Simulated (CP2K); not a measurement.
The C K edge of formic acid dimer was computed by TDDFT (CP2K XAS_TDP, aug-cc-pVDZ, TDA) at these levels: PBE, PBEh(45%) and PBEh(45%) + GW2X. The first three lines of C2 (bonded to 2 O and H) with a strength over 0.0015, energy in eV and strength:

```csv
run,first,second,third
1,271.45 (0.004),271.94 (0.043),273.36 (0.002)
2,283.23 (0.078),288.24 (0.019),289.78 (0.005)
3,290.46 (0.076),295.46 (0.019),297.01 (0.004)
```

Q: Which run is which?

Run 1: PBE (0 % exact exchange). Run 2: PBEh(45%) (45 % exact exchange). Run 3: PBEh(45%) + GW2X (45 % exact exchange). Self-interaction lifts the core level, so the uncorrected lines rise with the share of exact exchange. The GW2X run keeps the spacings of its parent: 5.00 eV between the first two lines in run 3, 5.01 eV in run 2. Its shift is +7.23 eV, since the Kohn–Sham level at this share of exchange lies that far above the quasiparticle level.

Run times and hardware (CP2K, core-level spectrum, C2H4O4, 10 atoms, basis aug-cc-pVDZ), all on 2 threads of Arm Neoverse V2, shared host:

| level | runs | wall time |
| --- | --- | --- |
| PBEh(45%), all-electron | 2 | 19 to 20 s each |
| PBE, all-electron | 1 | 39 s |

[Banner, clock and machine lines of the logs are left out without a mark of their own.]

[Logs are printed without paths, hosts, clocks, repeated set-up lines and the standing remarks that a program may print on its own settings, such as how far it seeks lower states.]

[Hosts, paths, dates, database ids (printed as entryN), source tags and the programs' standing remarks are cut or masked in the printed files.]
